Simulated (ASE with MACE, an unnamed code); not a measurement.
## Finding the fault: liquid Na at 473 K (115 atoms)

Program: the unnamed code. The cell: 115 Na.

Contents of input.yaml:

```yaml
crystal:
  lattice:
    - [16.92946, 0.0, 0.0]
    - [0.0, 16.92946, 0.0]
    - [0.0, 0.0, 16.92946]
  atoms:
    - { symbol: Na, position: [0.97885, 0.44156, 0.50959], spin: 2.0 }
    - { symbol: Na, position: [0.55499, 0.00855, 0.49077] }
    - { symbol: Na, position: [0.4254, 0.44918, 0.79694] }
    - { symbol: Na, position: [0.08427, 0.05636, 0.75991] }
    - { symbol: Na, position: [0.61449, 0.59476, 0.24986] }
    - { symbol: Na, position: [0.06436, 0.84174, 0.27782] }
    - { symbol: Na, position: [0.35217, 0.04181, 0.38883] }
    - { symbol: Na, position: [0.80676, 0.19557, 0.00154] }
    - { symbol: Na, position: [0.53973, 0.47356, 0.06084] }
    - { symbol: Na, position: [0.92734, 0.42166, 0.16941] }
    - { symbol: Na, position: [0.88524, 0.48569, 0.71126] }
    - { symbol: Na, position: [0.0784, 0.87288, 0.63634] }
    - { symbol: Na, position: [0.19495, 0.81505, 0.49902] }
    - { symbol: Na, position: [0.9453, 0.90377, 0.79215] }
    - { symbol: Na, position: [0.71745, 0.91829, 0.85371] }
    - { symbol: Na, position: [0.93536, 0.57343, 0.02626] }
    - { symbol: Na, position: [0.22235, 0.50044, 0.29286] }
    - { symbol: Na, position: [0.18376, 0.35288, 0.4801] }
    [... 91 atom lines left out ...]
    - { symbol: Na, position: [0.34649, 0.56203, 0.06406] }
    - { symbol: Na, position: [0.18427, 0.18218, 0.88165] }
    - { symbol: Na, position: [0.43735, 0.53548, 0.25296] }
    - { symbol: Na, position: [0.14827, 0.29941, 0.16537] }
    - { symbol: Na, position: [0.87104, 0.3784, 0.95404] }
    - { symbol: Na, position: [0.42503, 0.26429, 0.87733] }
kpoints:
  mp_grid: { grid: [1, 1, 1] }
hamiltonian:
  xc: pbe
scf:
  occupations: { method: cold, width: 0.15 }
  max_iter: 80
output:
  forces: true
```

On the command line:

```bash
$ dft run input.yaml --threads 8 --pin off --max-ram 15872MiB --backend cpu --events-out ev --progress --plain --runs-dir out
```

What it wrote:

```text
Error: inconsistent input (magnetization.spin_polarized): false but per-atom `spin:`, `per_species`, `initial_magnetization`, `magnetic_field`, or `spin_locking` is set
```

The job ended after 0.03 s (8 threads of Arm Neoverse V1, shared host; peak memory 0.031 GiB).

Q: Name the fault and the fix.

A moment without spin polarisation: crystal.atoms[0].spin = 2.0 and starting moments = "other".

The fix is to switch spin polarisation on, or take the moment out.

The program refused it before any cycle.

[Logs are printed without paths, hosts, clocks, repeated set-up lines and the standing remarks that a program may print on its own settings, such as how far it seeks lower states.]

[Hosts, paths, dates, database ids (printed as entryN), source tags and the programs' standing remarks are cut or masked in the printed files.]
